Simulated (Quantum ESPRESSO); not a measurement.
**Sc3SnB (Pm-3m): the Sn K absorption edge**

What does one-electron theory with a core hole give for the Sn K edge of Sc3SnB (Pm-3m)?

Method: X-ray absorption near-edge structure, plane-wave PAW LDA, one-electron final states by a Lanczos continued fraction, in Quantum ESPRESSO 7.5.

### Step 1. Starting point

The structure is cubic, space group Pm-3m (No. 221). The conventional cell has a = 4.571 Å, b = 4.571 Å, c = 4.571 Å, α = 90.00°, β = 90.00°, γ = 90.00°. Nearest to Sn lie 12 Sc at 3.23 Å. Nearest to Sc lie 2 B at 2.29 Å and 8 Sc at 3.23 Å and 4 Sn at 3.23 Å. B has 6 Sc at 2.29 Å nearest. Farther neighbours are not listed.

Coordinates:

```cif
data_structure
_symmetry_space_group_name_H-M 'P 1'
_symmetry_Int_Tables_number 1
_cell_length_a 4.5710
_cell_length_b 4.5710
_cell_length_c 4.5710
_cell_angle_alpha 90.000
_cell_angle_beta 90.000
_cell_angle_gamma 90.000
_cell_volume 95.51
loop_
_atom_site_label
_atom_site_type_symbol
_atom_site_fract_x
_atom_site_fract_y
_atom_site_fract_z
_atom_site_occupancy
Sn1 Sn 0.00000 0.00000 0.00000 1
Sc2 Sc 0.50000 0.50000 0.00000 1
Sc3 Sc 0.50000 0.00000 0.50000 1
Sc4 Sc 0.00000 0.50000 0.50000 1
B5 B 0.50000 0.50000 0.50000 1
```

### Step 2. Ground state of the crystal

A plain self-consistent run shows whether there is a gap, which decides the set-up of the core-hole run.

The PAW data sets are made with ld1.x, with reconstruction data.

Input file scf.in:

```
&control
   calculation='scf', prefix='x', pseudo_dir='../pp', outdir='tmp', tprnfor=.true.
/
&system
   ibrav=0, nat=5, ntyp=3, nbnd=31
   ecutwfc=50, ecutrho=450
   occupations='smearing', smearing='mv', degauss=0.015
/
&electrons
   conv_thr=5.0e-08, electron_maxstep=120
   mixing_beta=0.5
/
ATOMIC_SPECIES
Sn3 1.0 Sn.lda-dn-kjpaw.UPF
Sc 1.0 Sc.lda-spn-kjpaw.UPF
B 1.0 B.lda-n-kjpaw.UPF
CELL_PARAMETERS angstrom
  4.57100000 0.00000000 0.00000000
  0.00000000 4.57100000 0.00000000
  0.00000000 0.00000000 4.57100000
ATOMIC_POSITIONS crystal
Sn3  0.00000000 0.00000000 0.00000000
Sc   0.50000000 0.50000000 0.00000000
Sc   0.50000000 0.00000000 0.50000000
Sc   0.00000000 0.50000000 0.50000000
B    0.50000000 0.50000000 0.50000000
K_POINTS automatic
6 6 6 0 0 0
```

On the command line:

```bash
$ OMP_NUM_THREADS=1 mpirun --oversubscribe --bind-to none -np 4 pw.x -nk 4 -in scf.in > scf.out
```

Log:

```text
     [... banner and references ...]
using ibrav=0 with symmetry is DISCOURAGED, use correct ibrav instead

     G-vector sticks info
     --------------------

     Using Slab Decomposition

     bravais-lattice index     =            0
     lattice parameter (alat)  =       8.6379  a.u.
     unit-cell volume          =     644.5109 (a.u.)^3
     number of atoms/cell      =            5
     number of atomic types    =            3
     number of electrons       =        50.00
     number of Kohn-Sham states=           31
     kinetic-energy cutoff     =      50.0000  Ry
     charge density cutoff     =     450.0000  Ry
     scf convergence threshold =      5.0E-08
     mixing beta               =       0.5000
     number of iterations used =            8  plain     mixing
     Exchange-correlation= SLA  PZ   NOGX NOGC
                           (   1   1   0   0   0   0   0)

     celldm(1)=   8.637938  celldm(2)=   0.000000  celldm(3)=   0.000000
     celldm(4)=   0.000000  celldm(5)=   0.000000  celldm(6)=   0.000000

     crystal axes: (cart. coord. in units of alat)
               a(1) = (   1.000000   0.000000   0.000000 )
               a(2) = (   0.000000   1.000000   0.000000 )
               a(3) = (   0.000000   0.000000   1.000000 )

     reciprocal axes: (cart. coord. in units 2 pi/alat)
               b(1) = (  1.000000  0.000000  0.000000 )
               b(2) = (  0.000000  1.000000  0.000000 )
               b(3) = (  0.000000  0.000000  1.000000 )

     PseudoPot. #1 for Sn:     Pseudo is Projector augmented-wave + core cor, Zval = 14.0

     PseudoPot. #2 for Sc:     Pseudo is Projector augmented-wave + core cor, Zval = 11.0

     ../pp/B.lda-n-kjpaw.UPF
     Pseudo is Projector augmented-wave + core cor, Zval =  3.0
     Shape of augmentation charge: PSQ
     Using radial grid of 1059 points,  4 beta functions with:
                l(1) =   0
                l(2) =   0
                l(3) =   1
                l(4) =   1
     Q(r) pseudized with 0 coefficients

     atomic species   valence    mass     pseudopotential
     Sn3              14.00     1.00000     Sn( 1.00)
     Sc               11.00     1.00000     Sc( 1.00)
     B                 3.00     1.00000     B ( 1.00)

     48 Sym. Ops., with inversion, found

   Cartesian axes

     site n.     atom                  positions (alat units)
         1        Sn3    tau(   1) = (   0.0000000   0.0000000   0.0000000  )
         2        Sc     tau(   2) = (   0.5000000   0.5000000   0.0000000  )
         3        Sc     tau(   3) = (   0.5000000   0.0000000   0.5000000  )
         4        Sc     tau(   4) = (   0.0000000   0.5000000   0.5000000  )
         5        B      tau(   5) = (   0.5000000   0.5000000   0.5000000  )

     number of k points=    20  Marzari-Vanderbilt smearing, width (Ry)=  0.0150
                       cart. coord. in units 2pi/alat
        k(    1) = (   0.0000000   0.0000000   0.0000000), wk =   0.0092593
        k(    2) = (   0.0000000   0.0000000   0.1666667), wk =   0.0555556
        k(    3) = (   0.0000000   0.0000000   0.3333333), wk =   0.0555556
        k(    4) = (   0.0000000   0.0000000  -0.5000000), wk =   0.0277778
        k(    5) = (   0.0000000   0.1666667   0.1666667), wk =   0.1111111
[...]
k(   18) = (   0.3333333   0.3333333  -0.5000000), wk =   0.1111111
        k(   19) = (   0.3333333  -0.5000000  -0.5000000), wk =   0.0555556
        k(   20) = (  -0.5000000  -0.5000000  -0.5000000), wk =   0.0092593

     Dense  grid:   103959 G-vectors     FFT dimensions: (  60,  60,  60)

     Smooth grid:    30839 G-vectors     FFT dimensions: (  40,  40,  40)

     Initial potential from superposition of free atoms

     starting charge      49.9921, renormalised to      50.0000
     Starting wfcs are   43 randomized atomic wfcs
     Checking if some PAW data can be deallocated...

[...]
iteration # 27     ecut=    50.00 Ry     beta= 0.50
     Davidson diagonalization with overlap
     ethr =  8.03E-10,  avg # of iterations =  7.1

     total energy              =    -902.86152061 Ry
     estimated scf accuracy    <       0.00000017 Ry

     iteration # 28     ecut=    50.00 Ry     beta= 0.50
     Davidson diagonalization with overlap
     ethr =  3.37E-10,  avg # of iterations =  5.1

     End of self-consistent calculation

          k = 0.0000 0.0000 0.0000 (  3887 PWs)   bands (ev):

   -37.8841 -37.8086 -37.8086 -16.9593 -16.9593 -16.9593 -16.8218 -16.8218
   -16.8218 -16.5519 -16.5519 -16.5519  -9.8457  -9.8457  -9.8457  -9.8435
    -9.8435   2.1368   4.5221   9.8383   9.8383   9.8383  10.0646  10.0646
    10.6123  10.6123  10.6123  13.1373  13.1373  13.1374  13.1833

          k = 0.0000 0.0000 0.1667 (  3831 PWs)   bands (ev):

   -37.8796 -37.8130 -37.8085 -16.9480 -16.9480 -16.9446 -16.8258 -16.8258
   -16.8234 -16.5706 -16.5596 -16.5596  -9.8455  -9.8446  -9.8446  -9.8425
[...]
10.4563  10.6916  10.7182  11.9143  13.0013  13.0013  13.0379

          k = 0.0000 0.0000 0.3333 (  3864 PWs)   bands (ev):

[...]
10.2157  10.7836  10.8815  11.8711  12.7201  13.0632  13.0632

          k = 0.0000 0.0000-0.5000 (  3868 PWs)   bands (ev):

[...]
10.1189  11.0023  11.1626  12.2410  12.5374  13.1008  13.1009

          k = 0.0000 0.1667 0.1667 (  3860 PWs)   bands (ev):

[...]
10.6788  10.7400  10.8659  12.3573  12.5059  12.7145  13.2976

          k = 0.0000 0.1667 0.3333 (  3866 PWs)   bands (ev):

[...]
k = 0.0000 0.1667-0.5000 (  3858 PWs)   bands (ev):

[...]
k = 0.0000 0.3333 0.3333 (  3826 PWs)   bands (ev):

[...]
k = 0.0000 0.3333-0.5000 (  3838 PWs)   bands (ev):

[...]
k = 0.0000-0.5000-0.5000 (  3836 PWs)   bands (ev):

[...]
k = 0.1667 0.1667 0.1667 (  3845 PWs)   bands (ev):

[...]
k = 0.1667 0.1667 0.3333 (  3835 PWs)   bands (ev):

[...]
k = 0.1667 0.1667-0.5000 (  3850 PWs)   bands (ev):

[...]
k = 0.1667 0.3333 0.3333 (  3840 PWs)   bands (ev):

[...]
k = 0.1667 0.3333-0.5000 (  3852 PWs)   bands (ev):

[...]
k = 0.1667-0.5000-0.5000 (  3844 PWs)   bands (ev):

[...]
k = 0.3333 0.3333 0.3333 (  3872 PWs)   bands (ev):

[...]
k = 0.3333 0.3333-0.5000 (  3862 PWs)   bands (ev):

[...]
9.2859  12.0672  12.1131  12.3308  12.3821  12.4158  12.6411

          k = 0.3333-0.5000-0.5000 (  3844 PWs)   bands (ev):

[...]
9.0425  12.2194  12.2194  12.2581  12.2763  12.2763  12.4136

          k =-0.5000-0.5000-0.5000 (  3840 PWs)   bands (ev):

   -37.8334 -37.8334 -37.8334 -16.9902 -16.9902 -16.9902 -16.9575 -16.7189
   -16.7189 -16.7189 -16.4725 -16.4725  -9.8485  -9.8485  -9.8485  -9.8312
    -9.8312   3.8435   6.3447   7.7714   7.7714   7.7714   8.8377   8.8377
     8.8377  12.1381  12.1381  12.1381  12.2899  12.2900  12.2901

     the Fermi energy is    10.6310 ev

!    total energy              =    -902.86152065 Ry
     total all-electron energy =    -16968.555360 Ry
     estimated scf accuracy    <          2.9E-09 Ry
     smearing contrib. (-TS)   =       0.00060943 Ry
     internal energy E=F+TS    =    -902.86213008 Ry

     The total energy is F=E-TS. E is the sum of the following terms:
     one-electron contribution =    -140.81739471 Ry
     hartree contribution      =      94.68404674 Ry
     xc contribution           =    -102.47105951 Ry
     ewald contribution        =    -307.83998191 Ry
     one-center paw contrib.   =    -446.41774068 Ry

     convergence has been achieved in  28 iterations

     Forces acting on atoms (cartesian axes, Ry/au):

     atom    1 type  1   force =     0.00000000    0.00000000    0.00000000
     atom    2 type  2   force =     0.00000000    0.00000000    0.00000000
     atom    3 type  2   force =     0.00000000    0.00000000    0.00000000
     atom    4 type  2   force =     0.00000000    0.00000000    0.00000000
     atom    5 type  3   force =     0.00000000    0.00000000    0.00000000

     Total force =     0.000000     Total SCF correction =     0.000000

     XML data file, charge density, pseudopotentials, collected wavefunctions

=------------------------------------------------------------------------------=
   JOB DONE.
=------------------------------------------------------------------------------=
```

The job ended after 51 s (4 MPI ranks of Intel Xeon Platinum 8259CL at 2.50GHz (Skylake/Cascade Lake), shared host; peak memory 0.2 GiB; 3.4 min of CPU time).

Absorbing atoms carry a label of their own (element plus a letter or digit), as the spectrum program needs them as separate species.

The mesh shows no gap, so the system is treated as a metal and the core electron is put at the Fermi level (neutral cell).

### Step 3. Spectrum without a core hole, Sn atom 1

Without a hole the spectrum is the empty density of states of the right symmetry on the absorber, weighted by matrix elements. It needs only the small cell and serves as the baseline.

The absorber has 12 Sc at 3.23 Å (cuboctahedral, site symmetry m-3m).

Input file xspectra.in:

```
&input_xspectra
   calculation='xanes_dipole', edge='K'
   prefix='x', outdir='tmp', xiabs=1, xe0=10.631
   xonly_plot=.false., x_save_file='xanes.sav'
   xniter=3000, xcheck_conv=20, xerror=0.005
   xcoordcrys=.false., xepsilon(1)=1, xepsilon(2)=0, xepsilon(3)=0
/
&plot
   xnepoint=501, xemin=-10, xemax=70, terminator=.true., cut_occ_states=.true.
   xgamma=0.4
/
&pseudos
   filecore='../Sn.wfc'
/
&cut_occ
   cut_desmooth=0.1, cut_stepl=0.05, cut_stepu=0.05, cut_ierror=1e-5
/
5 5 5 0 0 0
```

On the command line:

```bash
$ OMP_NUM_THREADS=1 mpirun --oversubscribe --bind-to none -np 4 xspectra.x -nk 4 -in xspectra.in > xspectra.out
```

Log:

```text
     [... banner and references ...]
Reading input_file

     calculation: xanes_dipole

     xepsilon  [cartesian coordinates]:   1.000000   0.000000   0.000000

     xonly_plot: FALSE
        => complete calculation: Lanczos + spectrum plot

     filecore (core-wavefunction file): ../Sn.wfc

     main plot parameters:
        cut_occ_states: TRUE
        gamma_mode:  constant
        -> using xgamma [eV]:  0.40
        xemin [eV]: -10.00
        xemax [eV]:  70.00
        xnepoint:  501
        xe0 [eV]:  10.631000 (energy zero read in input file)

[...]
x_save_file name:
     ->  xanes.sav
     x_save_file version:  2

     ... End STEP 1 ...

     ... Begin STEP 2 ...

     The spectrum is calculated using the following parameters:
        xe0 [eV]:   10.6310
        the occupied states are elimintate from the spectrum
        xemin [eV]: -10.00
        xemax [eV]:  70.00
        xnepoint:  501
        constant broadening parameter [eV]:    0.400
        Core level energy [eV]: -0.2920E+05
         (from electron binding energy of neutral atoms in X-ray data booklet)

     Cross-section successfully written in xanes.dat

     ... End STEP 2 ...

                                END JOB XSpectra
```

It took 59 s on 4 MPI ranks; peak memory 0.16 GiB; 3.9 min of CPU time.

The core hole lives too briefly for so narrow a line (tabulated full width 8.5 eV). The run keeps xgamma small, and the tables are broadened afterwards: Lorentzian half width 4.25 eV (not a setting of the program: the run's 0.4 eV curve was folded afterwards with a further Lorentzian).

The Sn K spectrum, Sn atom 1, no core hole (energy from the energy zero of the input (xe0, at the border of filled and empty states); intensity scaled to a mean of 1 over the first 20 eV; folded afterwards to Lorentzian half width 4.25 eV; the points at xe0, where the cut of filled states can leave a spike, are interpolated):

| E (eV) | intensity |
| --- | --- |
| -2.0 | 0.32 |
| -1.5 | 0.35 |
| -1.0 | 0.38 |
| -0.5 | 0.42 |
| 0.0 | 0.46 |
| 0.5 | 0.50 |
| 1.0 | 0.55 |
| 1.5 | 0.59 |
| 2.0 | 0.65 |
| 2.5 | 0.70 |
| 3.0 | 0.76 |
| 3.5 | 0.81 |
| 4.0 | 0.87 |
| 4.5 | 0.92 |
| 5.0 | 0.96 |
| 5.5 | 1.00 |
| 6.0 | 1.04 |
| 6.5 | 1.07 |
| 7.0 | 1.09 |
| 7.5 | 1.12 |
| 8.0 | 1.13 |
| 8.5 | 1.15 |
| 9.0 | 1.16 |
| 9.5 | 1.17 |
| 10.0 | 1.17 |
| 10.5 | 1.18 |
| 11.0 | 1.18 |
| 11.5 | 1.17 |
| 12.0 | 1.17 |
| 12.5 | 1.16 |
| 13.0 | 1.14 |
| 13.5 | 1.12 |
| 14.0 | 1.10 |
| 14.5 | 1.08 |
| 15.0 | 1.07 |
| 15.5 | 1.05 |
| 16.0 | 1.04 |
| 16.5 | 1.03 |
| 17.0 | 1.03 |
| 17.5 | 1.04 |
| 18.0 | 1.04 |
| 18.5 | 1.05 |
| 19.0 | 1.07 |
| 19.5 | 1.09 |
| 20.0 | 1.11 |
| 20.5 | 1.13 |
| 21.0 | 1.15 |
| 21.5 | 1.17 |
| 22.0 | 1.20 |
| 22.5 | 1.22 |
| 23.0 | 1.24 |
| 23.5 | 1.25 |
| 24.0 | 1.27 |
| 24.5 | 1.28 |
| 25.0 | 1.29 |
| 25.5 | 1.29 |
| 26.0 | 1.29 |
| 26.5 | 1.29 |
| 27.0 | 1.29 |
| 27.5 | 1.28 |
| 28.0 | 1.27 |
| 28.5 | 1.26 |
| 29.0 | 1.25 |
| 29.5 | 1.24 |
| 30.0 | 1.23 |
| 30.5 | 1.22 |
| 31.0 | 1.20 |
| 31.5 | 1.19 |
| 32.0 | 1.18 |

Main maxima below 30 eV (height): 10.8 eV (1.18) and 26.0 eV (1.29). A K edge sees empty p states on the absorber.

### Step 4. Supercell without a hole, the energy reference

The photon energy needs a difference of total energies, so the cell and mesh of the coming hole run are first run without a hole.

Input file scf.in:

```
&control
   calculation='scf', prefix='x', pseudo_dir='../pp', outdir='tmp', tprnfor=.true.
/
&system
   ibrav=0, nat=10, ntyp=3, nbnd=62
   ecutwfc=50, ecutrho=450
   occupations='smearing', smearing='mv', degauss=0.015
/
&electrons
   conv_thr=1.0e-07, electron_maxstep=120
   mixing_beta=0.5
/
ATOMIC_SPECIES
Sn 1.0 Sn.lda-dn-kjpaw.UPF
Sc 1.0 Sc.lda-spn-kjpaw.UPF
B 1.0 B.lda-n-kjpaw.UPF
CELL_PARAMETERS angstrom
  4.57100000 0.00000000 4.57100000
  0.00000000 4.57100000 4.57100000
  -4.57100000 0.00000000 4.57100000
ATOMIC_POSITIONS crystal
Sn   0.00000000 0.00000000 0.00000000
Sn   0.50000000 0.00000000 0.50000000
Sc   0.00000000 0.50000000 0.50000000
Sc   0.50000000 0.50000000 0.00000000
Sc   0.50000000 0.00000000 0.00000000
Sc   0.00000000 0.00000000 0.50000000
Sc   0.00000000 0.50000000 0.00000000
Sc   0.50000000 0.50000000 0.50000000
B    0.25000000 0.50000000 0.75000000
B    0.75000000 0.50000000 0.25000000
K_POINTS automatic
6 6 6 0 0 0
```

On the command line:

```bash
$ OMP_NUM_THREADS=1 mpirun --oversubscribe --bind-to none -np 4 pw.x -nk 4 -in scf.in > scf.out
```

Log:

```text
     [... banner and references ...]
[banner, memory and clock lines left out]
Found identity + ( -0.5000  0.0000 -0.5000) symmetry
     This is a supercell, fractional translations are disabled
     using ibrav=0 with symmetry is DISCOURAGED, use correct ibrav instead

     G-vector sticks info

     bravais-lattice index     =            0
     lattice parameter (alat)  =      12.2159  a.u.
     unit-cell volume          =    1289.0218 (a.u.)^3
[...]
atom    1 type  1   force =     0.00000000   -0.00000000    0.00000000
     atom    2 type  1   force =    -0.00000000   -0.00000000    0.00000000
     atom    3 type  2   force =     0.00000000   -0.00000000    0.00000000
[...]
atom    9 type  3   force =    -0.00000000    0.00000000    0.00000000
     atom   10 type  3   force =     0.00000000   -0.00000000   -0.00000000

     Total force =     0.000000     Total SCF correction =     0.000000

     XML data file, charge density, pseudopotentials, collected wavefunctions
[key lines of the parts left out:]
!    total energy              =   -1805.72160993 Ry
the Fermi energy is    10.6199 ev
convergence has been achieved in  24 iterations
```

The job ended after 2.6 min (4 MPI ranks; peak memory 0.39 GiB; 11 min of CPU time).

Reference energy: -461737.894 eV with the cores included.

(Continued in part 2 of 4.)

[Banner, clock and machine lines of the logs are left out without a mark of their own.]

[Logs are printed without paths, hosts, clocks, repeated set-up lines and the standing remarks that a program may print on its own settings, such as how far it seeks lower states.]

[Hosts, paths, dates, database ids (printed as entryN), source tags and the programs' standing remarks are cut or masked in the printed files.]

[Lists of maxima count a maximum above −3 eV only where it reaches 4 % of the highest in the window and stands out from its surroundings by 2 % of it (1.5 % where it reaches 55 %); shoulders and weaker maxima are passed over, and of the rest the first, up to two pre-edge ones and the few strongest are named.]
